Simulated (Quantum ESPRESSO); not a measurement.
# Collinear magnetic orders of Yb3SnC with Quantum ESPRESSO

A self-consistent run ends on one state, which hangs on the start. Several orders of Yb3SnC are started in Quantum ESPRESSO and their energies compared.

Main program and level: Quantum ESPRESSO 7.5; PBE with U = 3.6 eV on Yb f (atomic projectors); plane waves with SSSP 1.3 efficiency PBE potentials, no spin-orbit coupling.

**1. Set-up**

Symmetry: Pm-3m, No. 221, cubic system. The conventional cell has a = 5.915 Å, b = 5.915 Å, c = 5.915 Å, α = 90.00°, β = 90.00°, γ = 90.00°. Nearest to Yb lie 2 Sn at 2.96 Å. Nearest to Sn lie 6 Yb at 2.96 Å. Nearest to C lie 12 Yb at 4.18 Å. Farther neighbours are not listed.

The cell comes from Materials Project 2023-11-01, a database of computed structures, and need not be the stable phase.

**2. Start 1: ferro +++**

The signs are those of the starting moments on the seeded atoms, the atoms that are given a moment.

Input file pw.in:

```
&CONTROL
  calculation = 'scf'
  prefix = 'pwscf'
  outdir = './tmp'
  pseudo_dir = './pseudo'
  disk_io = 'nowf'
  tprnfor = .true.
  tstress = .true.
/
&SYSTEM
  ibrav = 0
  nat = 5
  ntyp = 3
  ecutwfc = 60
  ecutrho = 480
  nbnd = 58
  occupations = 'smearing'
  smearing = 'fd'
  degauss = 0.00367493
  nspin = 2
  starting_magnetization(1) = 0.0417
  starting_magnetization(2) = 0
  starting_magnetization(3) = 0
/
&ELECTRONS
  conv_thr = 1d-08
  electron_maxstep = 150
  mixing_beta = 0.3
/
ATOMIC_SPECIES
Yb    173.0540 Yb.paw.z_24.atompaw.wentzcovitch.v1.2.upf
Sn    118.7100 Sn_pbe_v1.uspp.F.UPF
C      12.0110 C.pbe-n-kjpaw_psl.1.0.0.UPF
CELL_PARAMETERS bohr
  11.1774408991    0.0000000000    0.0000000000
   0.0000000000   11.1774408991    0.0000000000
   0.0000000000    0.0000000000   11.1774408991
ATOMIC_POSITIONS crystal
Yb      0.0000000000    0.5000000000    0.5000000000
Yb      0.5000000000    0.0000000000    0.5000000000
Yb      0.5000000000    0.5000000000    0.0000000000
Sn      0.5000000000    0.5000000000    0.5000000000
C       0.0000000000    0.0000000000    0.0000000000
K_POINTS automatic
6 6 6 0 0 0
HUBBARD {atomic}
U Yb-4f 3.6000
```

Launch:

```sh
$ OMP_NUM_THREADS=1 mpirun -n 4 pw.x -nk 4 -in pw.in > pw.out
```

The log of the run:

```text
Program PWSCF v.7.5 starts

     file Yb.paw.z_24.atompaw.wentzcovitch.v1.2.upf: wavefunction(s)  6S 0P 5D 0D 4F 0F renormalized
     file C.pbe-n-kjpaw_psl.1.0.0.UPF: wavefunction(s)  2S 2P renormalized
     Message from routine setup:
     using ibrav=0 with symmetry is DISCOURAGED, use correct ibrav instead

     K-points division:     npool     =       4
     Subspace diagonalization in iterative solution of the eigenvalue problem:

     G-vector sticks info
     --------------------
     sticks:   dense  smooth     PW     G-vecs:    dense   smooth      PW
     Sum        4765    2385    673               248049    87655   13205

     Using Slab Decomposition

     bravais-lattice index     =            0
     lattice parameter (alat)  =      11.1774  a.u.
     unit-cell volume          =    1396.4556 (a.u.)^3
     number of atoms/cell      =            5
     number of atomic types    =            3
     number of electrons       =        90.00
     number of Kohn-Sham states=           58
     kinetic-energy cutoff     =      60.0000  Ry
     charge density cutoff     =     480.0000  Ry
     scf convergence threshold =      1.0E-08
     mixing beta               =       0.3000
     number of iterations used =            8  plain     mixing
     Exchange-correlation= SLA  PW   PBX  PBC
                           (   1   4   3   4   0   0   0)
     Hubbard projectors: atomic
     Hubbard parameters of DFT+U (Dudarev formulation) in eV:
     U(Yb-4f) =  3.6000

     Internal variables: lda_plus_u =T, lda_plus_u_kind = 0

     Internal variables: orbital_resolved =F, hub_pot_fix =F, apply_U = F

     celldm(1)=  11.177441  celldm(2)=   0.000000  celldm(3)=   0.000000
     celldm(4)=   0.000000  celldm(5)=   0.000000  celldm(6)=   0.000000

     crystal axes: (cart. coord. in units of alat)
               a(1) = (   1.000000   0.000000   0.000000 )
               a(2) = (   0.000000   1.000000   0.000000 )
               a(3) = (   0.000000   0.000000   1.000000 )

     reciprocal axes: (cart. coord. in units 2 pi/alat)
               b(1) = (  1.000000  0.000000  0.000000 )
               b(2) = (  0.000000  1.000000  0.000000 )
               b(3) = (  0.000000  0.000000  1.000000 )

     PseudoPot. # 1 for Yb read from file:
     Yb.paw.z_24.atompaw.wentzcovitch.v1.2.upf
     Pseudo is Projector augmented-wave + core cor, Zval = 24.0
     Generated using ATOMPAW code
     Shape of augmentation charge: BESSEL
     Using radial grid of 1117 points,  8 beta functions with:
                l(1) =   0
                l(2) =   0
                l(3) =   1
                l(4) =   1
                l(5) =   2
                l(6) =   2
                l(7) =   3
                l(8) =   3
     Q(r) pseudized with 0 coefficients

     PseudoPot. # 2 for Sn read from file:
     Sn_pbe_v1.uspp.F.UPF
     Pseudo is Ultrasoft + core correction, Zval = 14.0
     Generated by new atomic code, or converted to UPF format
     Using radial grid of  891 points,  6 beta functions with:
                l(1) =   0
                l(2) =   0
                l(3) =   1
                l(4) =   1
                l(5) =   2
                l(6) =   2
     Q(r) pseudized with  6 coefficients,  rinner =    1.200   1.200   1.200
                                                       1.200   1.200

     PseudoPot. # 3 for C  read from file:
     C.pbe-n-kjpaw_psl.1.0.0.UPF
     Pseudo is Projector augmented-wave + core cor, Zval =  4.0
     Generated using "atomic" code by A. Dal Corso  v.5.1
     Shape of augmentation charge: PSQ
     Using radial grid of 1073 points,  4 beta functions with:
                l(1) =   0
                l(2) =   0
                l(3) =   1
                l(4) =   1
     Q(r) pseudized with 0 coefficients

     atomic species   valence    mass     pseudopotential
     Yb               24.00   173.05400     Yb( 1.00)
     Sn               14.00   118.71000     Sn( 1.00)
     C                 4.00    12.01100     C ( 1.00)

     Starting magnetic structure
     atomic species   magnetization
     Yb              0.042
     Sn              0.000
     C               0.000

     48 Sym. Ops., with inversion, found

   Cartesian axes

     site n.     atom                  positions (alat units)
         1        Yb     tau(   1) = (   0.0000000   0.5000000   0.5000000  )
         2        Yb     tau(   2) = (   0.5000000   0.0000000   0.5000000  )
         3        Yb     tau(   3) = (   0.5000000   0.5000000   0.0000000  )
         4        Sn     tau(   4) = (   0.5000000   0.5000000   0.5000000  )
         5        C      tau(   5) = (   0.0000000   0.0000000   0.0000000  )

     number of k points=    20  Fermi-Dirac smearing, width (Ry)=  0.0037
                       cart. coord. in units 2pi/alat
        k(    1) = (   0.0000000   0.0000000   0.0000000), wk =   0.0046296
        k(    2) = (   0.0000000   0.0000000   0.1666667), wk =   0.0277778
        k(    3) = (   0.0000000   0.0000000   0.3333333), wk =   0.0277778
        k(    4) = (   0.0000000   0.0000000  -0.5000000), wk =   0.0138889
        k(    5) = (   0.0000000   0.1666667   0.1666667), wk =   0.0555556
        [... 15 further k-points ...]

     Dense  grid:   248049 G-vectors     FFT dimensions: (  80,  80,  80)

     Smooth grid:    87655 G-vectors     FFT dimensions: (  60,  60,  60)

     Generating pointlists ...
     new r_m :   0.2063 (alat units)  2.3053 (a.u.) for type    1
     new r_m :   0.2063 (alat units)  2.3053 (a.u.) for type    2
     new r_m :   0.2917 (alat units)  3.2603 (a.u.) for type    3

     Initial potential from superposition of free atoms

     starting charge      88.9879, renormalised to      90.0000

     STARTING HUBBARD OCCUPATIONS:

     =================== HUBBARD OCCUPATIONS ===================
     ------------------------ ATOM    1 ------------------------
     Tr[ns(  1)] (up, down, total) =   7.00000  6.00000 13.00000
     Atomic magnetic moment for atom   1 =   1.00000
     [... lines left out ...]
     ------------------------ ATOM    2 ------------------------
     Tr[ns(  2)] (up, down, total) =   7.00000  6.00000 13.00000
     Atomic magnetic moment for atom   2 =   1.00000
     [... lines left out ...]
     ------------------------ ATOM    3 ------------------------
     Tr[ns(  3)] (up, down, total) =   7.00000  6.00000 13.00000
     Atomic magnetic moment for atom   3 =   1.00000
     [... lines left out ...]
     Number of occupied Hubbard levels =   39.0000

     Atomic wfc used for Hubbard projectors are NOT orthogonalized

     Starting wfcs are  109 randomized atomic wfcs
     Checking if some PAW data can be deallocated...

     Self-consistent Calculation

     iteration #  1     ecut=    60.00 Ry     beta= 0.30
     Davidson diagonalization with overlap
     ethr =  1.00E-02,  avg # of iterations =  2.6

     =================== HUBBARD OCCUPATIONS ===================
     ------------------------ ATOM    1 ------------------------
     Tr[ns(  1)] (up, down, total) =   6.99880  6.99673 13.99552
     Atomic magnetic moment for atom   1 =   0.00207
     [... lines left out ...]
     ------------------------ ATOM    2 ------------------------
     Tr[ns(  2)] (up, down, total) =   6.99880  6.99673 13.99552
     Atomic magnetic moment for atom   2 =   0.00207
     [... lines left out ...]
     ------------------------ ATOM    3 ------------------------
     Tr[ns(  3)] (up, down, total) =   6.99880  6.99673 13.99552
     Atomic magnetic moment for atom   3 =   0.00207
     [... lines left out ...]
     Number of occupied Hubbard levels =   41.9866

     Threshold (ethr) on eigenvalues was too large:
     Diagonalizing with lowered threshold

     Davidson diagonalization with overlap
     ethr =  8.78E-04,  avg # of iterations =  2.9

     total energy              =   -3214.22092623 Ry
     estimated scf accuracy    <       0.76044330 Ry

     total magnetization       =     0.22 Bohr mag/cell
     absolute magnetization    =     0.26 Bohr mag/cell

     iteration #  2     ecut=    60.00 Ry     beta= 0.30
     Davidson diagonalization with overlap
     ethr =  8.45E-04,  avg # of iterations =  2.2

     total energy              =   -3214.18459629 Ry
     estimated scf accuracy    <       1.84078448 Ry

     total magnetization       =     2.00 Bohr mag/cell
     absolute magnetization    =     2.01 Bohr mag/cell

     iteration #  3     ecut=    60.00 Ry     beta= 0.30
     Davidson diagonalization with overlap
     ethr =  8.45E-04,  avg # of iterations =  1.2

     total energy              =   -3214.41956331 Ry
     estimated scf accuracy    <       0.53201974 Ry

     total magnetization       =     0.30 Bohr mag/cell
     absolute magnetization    =     0.31 Bohr mag/cell

     [... further iterations left out ...]

     iteration # 18     ecut=    60.00 Ry     beta= 0.30
     Davidson diagonalization with overlap
     ethr =  1.11E-08,  avg # of iterations =  2.6

     total energy              =   -3214.45089697 Ry
     estimated scf accuracy    <       0.00000067 Ry

     total magnetization       =     0.01 Bohr mag/cell
     absolute magnetization    =     0.01 Bohr mag/cell

     iteration # 19     ecut=    60.00 Ry     beta= 0.30
     Davidson diagonalization with overlap
     ethr =  7.41E-10,  avg # of iterations =  4.5

     total energy              =   -3214.45089926 Ry
     estimated scf accuracy    <       0.00000022 Ry

     total magnetization       =    -0.01 Bohr mag/cell
     absolute magnetization    =     0.01 Bohr mag/cell

     iteration # 20     ecut=    60.00 Ry     beta= 0.30
     Davidson diagonalization with overlap
     ethr =  2.43E-10,  avg # of iterations =  2.5

     total energy              =   -3214.45089969 Ry
     estimated scf accuracy    <       0.00000002 Ry

     total magnetization       =    -0.00 Bohr mag/cell
     absolute magnetization    =     0.00 Bohr mag/cell

     iteration # 21     ecut=    60.00 Ry     beta= 0.30
     Davidson diagonalization with overlap
     ethr =  1.86E-11,  avg # of iterations =  5.8

     Magnetic moment per site  (integrated on atomic sphere of radius R)
     atom   1 (R=0.206)  charge= 21.8755  magn= -0.0000
     atom   2 (R=0.206)  charge= 21.8755  magn= -0.0000
     atom   3 (R=0.206)  charge= 21.8755  magn= -0.0000
     atom   4 (R=0.206)  charge= 12.2785  magn= -0.0000
     atom   5 (R=0.292)  charge=  4.5267  magn= -0.0009

     End of self-consistent calculation

     =================== HUBBARD OCCUPATIONS ===================
     ------------------------ ATOM    1 ------------------------
     Tr[ns(  1)] (up, down, total) =   6.94351  6.94352 13.88702
     Atomic magnetic moment for atom   1 =  -0.00001
     [... lines left out ...]
     ------------------------ ATOM    2 ------------------------
     Tr[ns(  2)] (up, down, total) =   6.94351  6.94352 13.88702
     Atomic magnetic moment for atom   2 =  -0.00001
     [... lines left out ...]
     ------------------------ ATOM    3 ------------------------
     Tr[ns(  3)] (up, down, total) =   6.94351  6.94352 13.88702
     Atomic magnetic moment for atom   3 =  -0.00001
     [... lines left out ...]
     Number of occupied Hubbard levels =   41.6611

     [... lines left out ...]
     the Fermi energy is     6.1419 ev

!    total energy              =   -3214.45089974 Ry
     estimated scf accuracy    <          7.7E-09 Ry
     smearing contrib. (-TS)   =      -0.00595688 Ry
     internal energy E=F+TS    =   -3214.44494285 Ry

     The total energy is F=E-TS. E is the sum of the following terms:
     one-electron contribution =   -1578.04058268 Ry
     hartree contribution      =     721.59388505 Ry
     xc contribution           =    -166.78655043 Ry
     ewald contribution        =    -727.92156579 Ry
     Hubbard energy            =       0.04440763 Ry
     one-center paw contrib.   =   -1463.33453663 Ry

     total magnetization       =    -0.00 Bohr mag/cell
     absolute magnetization    =     0.00 Bohr mag/cell

     convergence has been achieved in  21 iterations

     Forces acting on atoms (cartesian axes, Ry/au):

     atom    1 type  1   force =     0.00000000    0.00000000    0.00000000
     atom    2 type  1   force =     0.00000000    0.00000000    0.00000000
     atom    3 type  1   force =     0.00000000    0.00000000    0.00000000
     atom    4 type  2   force =     0.00000000    0.00000000    0.00000000
     atom    5 type  3   force =     0.00000000    0.00000000    0.00000000

     Total force =     0.000000     Total SCF correction =     0.000000

     Computing stress (Cartesian axis) and pressure

          total   stress  (Ry/bohr**3)                   (kbar)     P=       -8.66
  -0.00005886   0.00000000   0.00000000           -8.66        0.00        0.00
   0.00000000  -0.00005886   0.00000000            0.00       -8.66        0.00
   0.00000000   0.00000000  -0.00005886            0.00        0.00       -8.66

=------------------------------------------------------------------------------=
   JOB DONE.
=------------------------------------------------------------------------------=
```

The job ended after 15 min (4 MPI ranks of Intel Xeon Platinum 8259CL at 2.50GHz (Skylake/Cascade Lake), shared host; peak memory 3.6 GiB; 58 min of CPU time).

Spin moment in the atom's sphere by atom:

```csv
atom,spin moment in the atom's sphere (μB)
Yb1,0.0000
Yb2,0.0000
Yb3,0.0000
Sn4,0.0000
C5,-0.0009
```

Numbers from this step:

```yaml
smearing_term_ts: 0.08105 eV
pressure: -0.8659 GPa
magnetization: 0 μB
absolute_magnetization: 0 μB
final_state: non-magnetic
```

(Continued in part 2 of 2.)

[Logs and program files are shortened in this print: banners, set-up blocks, solver, clock and traceback lines can be left out without a mark of their own.]

[Logs are printed without paths, hosts, clocks, repeated set-up lines and the standing remarks that a program may print on its own settings, such as how far it seeks lower states.]

[Hosts, paths, dates, database ids (printed as entryN), source tags and the programs' standing remarks are cut or masked in the printed files.]

[Where a cell is said to come from a database of computed structures, the database is the Materials Project.]
